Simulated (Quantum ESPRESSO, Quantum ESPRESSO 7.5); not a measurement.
# 1T-TaSe2, 1 layer: cutoff convergence

Wanted: the cheapest sound input for 1T-TaSe2, 1 layer, from a series that sets result against time.

Method: plane-wave DFT, PBE, SG15 norm-conserving pseudopotentials, in Quantum ESPRESSO 7.5.

### Step 1. The structure

The cell holds 3 atoms: 2 Se and 1 Ta. Its edges and angles: a = 3.470 Å, b = 3.470 Å, c = 20.768 Å, α = 90.0°, β = 90.0°, γ = 120.0°. It derives from TaSe2. Vacuum lies along c.

### Step 2. Ground state: ecutwfc 90 Ry, ecutrho 360 Ry

The first run is the reference of the series.

The input, c0.in:

```
&control
  prefix = 'c0'
  outdir = './out'
  pseudo_dir = './pseudo'
  calculation = 'scf'
  tprnfor = .true.
/
&system
  ibrav = 0
  nat = 3
  ntyp = 2
  ecutwfc = 90
  ecutrho = 360
  occupations = 'smearing'
  smearing = 'fd'
  degauss = 0.004
  assume_isolated = 'esm'
  esm_bc = 'bc1'
  nspin = 2
  starting_magnetization(2) = 0.17
/
&electrons
  conv_thr = 1e-07
  mixing_beta = 0.4
  electron_maxstep = 120
  mixing_mode = 'local-TF'
/
ATOMIC_SPECIES
  Se  78.9710  Se_ONCV_PBE-1.2.upf
  Ta  180.9479  Ta_ONCV_PBE-1.2.upf
CELL_PARAMETERS angstrom
  3.47000000000000 0.00000000000000 0.00000000000000
  -1.73500000000000 3.00510815113200 0.00000000000000
  0.00000000000000 0.00000000000000 20.76768717738969
ATOMIC_POSITIONS crystal
  Se  0.666666666667 0.333333333333 -0.090710321886
  Ta  0.000000000000 0.000000000000 0.000000000000
  Se  0.333333333333 0.666666666667 0.090710321886
K_POINTS automatic
  12 12 1 0 0 0
```

On the command line:

```console
$ OMP_NUM_THREADS=1 mpirun -n 4 pw.x -nk 4 -in c0.in > c0.out
```

What it wrote:

```text
Program PWSCF v.7.5 starts
[citation notice left out]

     Parallel version (MPI & OpenMP), running on       4 processor cores
     Number of MPI processes:                 4
     Threads/MPI process:                     1

     MPI processes distributed on     1 nodes
[...]
Current dimensions of program PWSCF are:
     Max number of different atomic species (ntypx) = 10
     Max number of k-points (npk) =  40000
     Max angular momentum in pseudopotentials (lmaxx) =  4
     Message from routine setup:
     using ibrav=0 with symmetry is DISCOURAGED, use correct ibrav instead

     K-points division:     npool     =       4
     Subspace diagonalization in iterative solution of the eigenvalue problem:
     a serial algorithm will be used

     G-vector sticks info
     --------------------
     sticks:   dense  smooth     PW     G-vecs:    dense   smooth      PW
     Sum        1069    1069    301               168669   168669   25639

     Using Slab Decomposition

     bravais-lattice index     =            0
     lattice parameter (alat)  =       6.5573  a.u.
     unit-cell volume          =    1461.4175 (a.u.)^3
     number of atoms/cell      =            3
     number of atomic types    =            2
     number of electrons       =        39.00
     number of Kohn-Sham states=           24
     kinetic-energy cutoff     =      90.0000  Ry
     charge density cutoff     =     360.0000  Ry
     scf convergence threshold =      1.0E-07
     mixing beta               =       0.4000
     number of iterations used =            8  local-TF  mixing
     Exchange-correlation= PBE
                           (   1   4   3   4   0   0   0)

     Effective Screening Medium Method
     =================================
     Boundary Conditions: Vacuum-Slab-Vacuum
     total charge in unit cell        =   0.0000
     grid points for fit at edges     =        4

     celldm(1)=   6.557350  celldm(2)=   0.000000  celldm(3)=   0.000000
     celldm(4)=   0.000000  celldm(5)=   0.000000  celldm(6)=   0.000000

     crystal axes: (cart. coord. in units of alat)
               a(1) = (   1.000000   0.000000   0.000000 )
               a(2) = (  -0.500000   0.866025   0.000000 )
               a(3) = (   0.000000   0.000000   5.984924 )

     reciprocal axes: (cart. coord. in units 2 pi/alat)
               b(1) = (  1.000000  0.577350 -0.000000 )
               b(2) = (  0.000000  1.154701  0.000000 )
               b(3) = (  0.000000 -0.000000  0.167086 )

     PseudoPot. # 1 for Se read from file:
     ./pseudo/Se_ONCV_PBE-1.2.upf
     Pseudo is Norm-conserving, Zval =  6.0
     Generated using ONCVPSP code by D. R. Hamann
     Using radial grid of  602 points,  6 beta functions with:
                l(1) =   0
                l(2) =   0
                l(3) =   1
                l(4) =   1
                l(5) =   2
                l(6) =   2

     PseudoPot. # 2 for Ta read from file:
     ./pseudo/Ta_ONCV_PBE-1.2.upf
     Pseudo is Norm-conserving, Zval = 27.0
     Generated using ONCVPSP code by D. R. Hamann
     Using radial grid of  602 points,  8 beta functions with:
                l(1) =   0
                l(2) =   0
                l(3) =   1
                l(4) =   1
                l(5) =   2
                l(6) =   2
                l(7) =   3
                l(8) =   3

     atomic species   valence    mass     pseudopotential
     Se                6.00    78.97100     Se( 1.00)
     Ta               27.00   180.94790     Ta( 1.00)

     Starting magnetic structure
     atomic species   magnetization
     Se              0.000
     Ta              0.170

     12 Sym. Ops., with inversion, found

   Cartesian axes

     site n.     atom                  positions (alat units)
         1        Se     tau(   1) = (   0.5000000   0.2886751  -0.5428944  )
         2        Ta     tau(   2) = (   0.0000000   0.0000000   0.0000000  )
         3        Se     tau(   3) = (  -0.0000000   0.5773503   0.5428944  )

     number of k points=    19  Fermi-Dirac smearing, width (Ry)=  0.0040
                       cart. coord. in units 2pi/alat
        k(    1) = (   0.0000000   0.0000000   0.0000000), wk =   0.0069444
        k(    2) = (   0.0000000   0.0962250   0.0000000), wk =   0.0416667
        k(    3) = (   0.0000000   0.1924501   0.0000000), wk =   0.0416667
        k(    4) = (   0.0000000   0.2886751   0.0000000), wk =   0.0416667
        k(    5) = (   0.0000000   0.3849002   0.0000000), wk =   0.0416667
        k(    6) = (   0.0000000   0.4811252   0.0000000), wk =   0.0416667
        k(    7) = (   0.0000000  -0.5773503   0.0000000), wk =   0.0208333
        k(    8) = (   0.0833333   0.1443376   0.0000000), wk =   0.0416667
        k(    9) = (   0.0833333   0.2405626   0.0000000), wk =   0.0833333
        k(   10) = (   0.0833333   0.3367877   0.0000000), wk =   0.0833333
[...]
k(   19) = (   0.3333333   0.5773503   0.0000000), wk =   0.0138889

     Dense  grid:   168669 G-vectors     FFT dimensions: (  40,  40, 240)

     Estimated max dynamical RAM per process >     354.24 MB

     Estimated total dynamical RAM >       1.14 GB
     Generating pointlists ...
     new r_m :   0.3269 (alat units)  2.1437 (a.u.) for type    1
     new r_m :   0.3269 (alat units)  2.1437 (a.u.) for type    2

     Initial potential from superposition of free atoms

     starting charge      38.8748, renormalised to      39.0000

     negative rho (up, down):  1.587E-04 1.266E-04
     Starting wfcs are random

     total cpu time spent up to now is        3.5 secs

     per-process dynamical memory:   216.2 Mb

     Self-consistent Calculation

     iteration #  1     ecut=    90.00 Ry     beta= 0.40
     Davidson diagonalization with overlap
     ethr =  1.00E-02,  avg # of iterations = 51.5

     negative rho (up, down):  3.698E-05 7.758E-04

     total cpu time spent up to now is      123.2 secs

     total energy              =    -533.97339418 Ry
     estimated scf accuracy    <       0.80941692 Ry

     total magnetization       =     0.56 Bohr mag/cell
     absolute magnetization    =     0.81 Bohr mag/cell

     iteration #  2     ecut=    90.00 Ry     beta= 0.40
[...]
negative rho (up, down):  2.745E-04 1.501E-03

[...]
total energy              =    -534.41863429 Ry
     estimated scf accuracy    <       0.27828313 Ry

     total magnetization       =     0.52 Bohr mag/cell
     absolute magnetization    =     0.75 Bohr mag/cell

[...]
estimated scf accuracy    <       0.00099511 Ry

     total magnetization       =     0.05 Bohr mag/cell
     absolute magnetization    =     0.07 Bohr mag/cell

     iteration # 11     ecut=    90.00 Ry     beta= 0.40
[...]
total energy              =    -534.61497407 Ry
     estimated scf accuracy    <       0.00189424 Ry

     total magnetization       =     0.00 Bohr mag/cell
     absolute magnetization    =     0.02 Bohr mag/cell

     iteration # 12     ecut=    90.00 Ry     beta= 0.40
[...]
total energy              =    -534.61486462 Ry
     estimated scf accuracy    <       0.00239674 Ry

     total magnetization       =    -0.01 Bohr mag/cell
     absolute magnetization    =     0.01 Bohr mag/cell

     iteration # 13     ecut=    90.00 Ry     beta= 0.40
[...]
negative rho (up, down):  1.488E-04 2.307E-04

[...]
total energy              =    -534.61442574 Ry
     estimated scf accuracy    <       0.00162471 Ry

     total magnetization       =    -0.00 Bohr mag/cell
     absolute magnetization    =     0.02 Bohr mag/cell

     iteration # 14     ecut=    90.00 Ry     beta= 0.40
[...]
negative rho (up, down):  6.027E-05 9.721E-05

[...]
total energy              =    -534.61417914 Ry
     estimated scf accuracy    <       0.00056227 Ry

     total magnetization       =    -0.00 Bohr mag/cell
     absolute magnetization    =     0.02 Bohr mag/cell

[...]
iteration # 18     ecut=    90.00 Ry     beta= 0.40
[...]
negative rho (up, down):  3.463E-05 2.799E-05

[...]
total energy              =    -534.61431890 Ry
     estimated scf accuracy    <       0.00006017 Ry

     total magnetization       =    -0.02 Bohr mag/cell
     absolute magnetization    =     0.02 Bohr mag/cell

     iteration # 19     ecut=    90.00 Ry     beta= 0.40
[...]
negative rho (up, down):  1.765E-05 1.551E-05

[...]
total energy              =    -534.61435129 Ry
     estimated scf accuracy    <       0.00002912 Ry

     total magnetization       =    -0.00 Bohr mag/cell
     absolute magnetization    =     0.00 Bohr mag/cell

     iteration # 20     ecut=    90.00 Ry     beta= 0.40
[...]
negative rho (up, down):  1.648E-05 9.431E-06

[...]
total energy              =    -534.61430989 Ry
     estimated scf accuracy    <       0.00001955 Ry

     total magnetization       =    -0.00 Bohr mag/cell
     absolute magnetization    =     0.00 Bohr mag/cell

     iteration # 21     ecut=    90.00 Ry     beta= 0.40
[...]
c_bands:  1 eigenvalues not converged
[...]
negative rho (up, down):  6.799E-06 3.278E-06

[...]
total energy              =    -534.61429498 Ry
     estimated scf accuracy    <       0.00000140 Ry

     total magnetization       =    -0.00 Bohr mag/cell
     absolute magnetization    =     0.01 Bohr mag/cell

     iteration # 22     ecut=    90.00 Ry     beta= 0.40
[...]
negative rho (up, down):  1.624E-05 1.779E-05

[...]
total energy              =    -534.61429880 Ry
     estimated scf accuracy    <       0.00000843 Ry

     total magnetization       =    -0.00 Bohr mag/cell
     absolute magnetization    =     0.00 Bohr mag/cell

     iteration # 23     ecut=    90.00 Ry     beta= 0.40
[...]
negative rho (up, down):  5.117E-06 5.535E-06

[...]
total energy              =    -534.61429718 Ry
     estimated scf accuracy    <       0.00000035 Ry

     total magnetization       =    -0.00 Bohr mag/cell
     absolute magnetization    =     0.00 Bohr mag/cell

     iteration # 24     ecut=    90.00 Ry     beta= 0.40
[...]
negative rho (up, down):  5.293E-06 5.722E-06

[...]
total energy              =    -534.61429407 Ry
     estimated scf accuracy    <       0.00000034 Ry

     total magnetization       =     0.00 Bohr mag/cell
     absolute magnetization    =     0.00 Bohr mag/cell

     iteration # 25     ecut=    90.00 Ry     beta= 0.40
[...]
Magnetic moment per site  (integrated on atomic sphere of radius R)
     atom   1 (R=0.327)  charge=  4.3167  magn= -0.0000
     atom   2 (R=0.327)  charge= 24.1024  magn= -0.0001
     atom   3 (R=0.327)  charge=  4.3167  magn= -0.0000

[...]
End of self-consistent calculation

 ------ SPIN UP ------------

          k = 0.0000 0.0000 0.0000 ( 21047 PWs)   bands (ev):

   -73.6939 -40.0635 -40.0635 -40.0095 -25.4969 -25.4801 -25.3727 -25.3727
   -25.3200 -25.3200 -25.3105 -18.7170 -18.0646 -10.5352  -7.3953  -6.6883
    -6.6883  -5.1273  -4.3724  -4.3723  -4.1940  -4.1940  -1.4912  -1.4845

          k = 0.0000 0.0962 0.0000 ( 20967 PWs)   bands (ev):

   -73.6935 -40.0750 -40.0662 -40.0075 -25.4964 -25.4809 -25.3728 -25.3724
   -25.3204 -25.3201 -25.3102 -18.6363 -18.0209 -10.4122  -7.6266  -6.6523
    -6.6297  -5.4269  -4.8952  -4.8533  -3.9720  -3.7642  -1.8348  -1.4984

          k = 0.0000 0.1925 0.0000 ( 20985 PWs)   bands (ev):

   -73.6922 -40.1062 -40.0737 -40.0020 -25.4947 -25.4828 -25.3731 -25.3716
   -25.3215 -25.3203 -25.3094 -18.4061 -17.8963 -10.0672  -8.0721  -6.8088
    -6.6003  -6.5069  -5.3269  -5.0013  -3.9478  -3.3957  -2.1751  -1.4719

          k = 0.0000 0.2887 0.0000 ( 21059 PWs)   bands (ev):

   -73.6905 -40.1486 -40.0840 -39.9945 -25.4925 -25.4855 -25.3735 -25.3706
   -25.3229 -25.3206 -25.3083 -18.0661 -17.7099  -9.6135  -8.5085  -7.9393
    -6.8880  -6.6722  -5.5826  -5.3034  -3.7256  -3.1125  -2.0072  -1.3780

          k = 0.0000 0.3849 0.0000 ( 21085 PWs)   bands (ev):

   -73.6888 -40.1906 -40.0942 -39.9870 -25.4902 -25.4882 -25.3739 -25.3695
   -25.3243 -25.3209 -25.3072 -17.7036 -17.4821  -9.5957  -8.8671  -8.5134
    -7.2663  -6.8730  -5.6509  -5.6500  -3.1949  -2.7834  -1.5025  -1.2840

          k = 0.0000 0.4811 0.0000 ( 21079 PWs)   bands (ev):

   -73.6875 -40.2211 -40.1017 -39.9815 -25.4901 -25.4886 -25.3742 -25.3687
   -25.3253 -25.3211 -25.3064 -17.4661 -17.2313 -10.1809  -9.0907  -8.4499
    -7.3539  -7.0490  -5.8713  -5.6733  -2.5100  -2.4322  -1.2258  -1.1212

[...]
the Fermi energy is    -4.8591 ev

!    total energy              =    -534.61429483 Ry
     estimated scf accuracy    <       0.00000003 Ry
     smearing contrib. (-TS)   =      -0.00177260 Ry
     internal energy E=F+TS    =    -534.61252222 Ry

     The total energy is F=E-TS. E is the sum of the following terms:
     one-electron contribution =    1023.54890092 Ry
     hartree contribution      =    -513.68441691 Ry
     xc contribution           =     -48.59033931 Ry
     ewald contribution        =    -995.88666692 Ry

     total magnetization       =    -0.00 Bohr mag/cell
     absolute magnetization    =     0.00 Bohr mag/cell

     convergence has been achieved in  25 iterations

     Forces acting on atoms (cartesian axes, Ry/au):

     atom    1 type  1   force =     0.00000000    0.00000000    0.08758115
     atom    2 type  2   force =     0.00000000    0.00000000    0.00000000
     atom    3 type  1   force =     0.00000000   -0.00000000   -0.08758115

     Total force =     0.123858     Total SCF correction =     0.000320

[...]
=------------------------------------------------------------------------------=
   JOB DONE.
=------------------------------------------------------------------------------=
[...]
```

Run time: 7.4 min. Hardware: 4 MPI ranks of Arm Neoverse V1, shared host; peak memory 1.3 GiB.

Numbers from this step:

* free energy: -7273.7980 eV
* energy at zero smearing: -7273.7860 eV
* Fermi energy: -4.859 eV
* vacuum line at the lower end of the cell, over the Fermi level: 4.859 eV
* vacuum line at the upper end of the cell, over the Fermi level: 4.859 eV

Electrostatic potential energy of an electron; zero at the Fermi level. The potential energy, planar mean by z:

```csv
z (Å),"potential energy, planar mean (eV)"
-10.0,4.86
-9.5,4.86
-9.0,4.86
-8.5,4.86
-8.0,4.86
-7.5,4.86
-7.0,4.86
-6.5,4.86
-6.0,4.86
-5.5,4.86
-5.0,4.85
-4.5,4.84
-4.0,4.77
-3.5,4.48
-3.0,3.17
-2.5,-2.55
-2.0,-14.8
-1.5,-9.30
-1.0,-2.80
-0.5,-9.17
0.0,-18.1
0.5,-9.17
1.0,-2.80
1.5,-9.30
2.0,-14.8
2.5,-2.55
3.0,3.17
3.5,4.48
4.0,4.77
4.5,4.84
5.0,4.85
5.5,4.86
6.0,4.86
6.5,4.86
7.0,4.86
7.5,4.86
8.0,4.86
8.5,4.86
9.0,4.86
9.5,4.86
10.0,4.86
```

The program's own clock; routines nest. Time by routine:

```csv
routine,wall time (s),calls
PWSCF,443.1,1
electrons,438.6,1
c_bands,377.3,25
cegterg,332.9,273
h_psi,269.6,2606
fftw,227.2,69446
vloc_psi,226.6,2606
mix_rho,26.59,25
sum_band,25.64,25
add_vuspsi,21.58,2606
calbec,21.1,2646
h_psi:calbec,20.55,2606
ffts,16.57,2740
v_of_rho,8.33,26
```

The vacuum levels are read from the outermost 0.7 Å of the cell on either side.

The run needed 25 iterations to bring the estimated error under 1e-07 Ry; the largest force on any atom, held or free, is 2.25 eV/Å, so this geometry is far from relaxed and its levels are not those of the real material. The starting moments died out.

Inside the slab this potential holds the local part of the pseudopotentials, which can be repulsive at the nuclei; only its value in the vacuum has a meaning of its own.

(Continued in part 2 of 4.)

[Logs are printed without paths, hosts, clocks, repeated set-up lines and the standing remarks that a program may print on its own settings, such as how far it seeks lower states.]

[Hosts, paths, dates, database ids (printed as entryN), source tags and the programs' standing remarks are cut or masked in the printed files.]

[Maps of the electrostatic potential energy from the unnamed code leave out the sawtooth potential of an applied field or a dipole correction, so their vacuum need not be flat; planar profiles and work functions include it.]
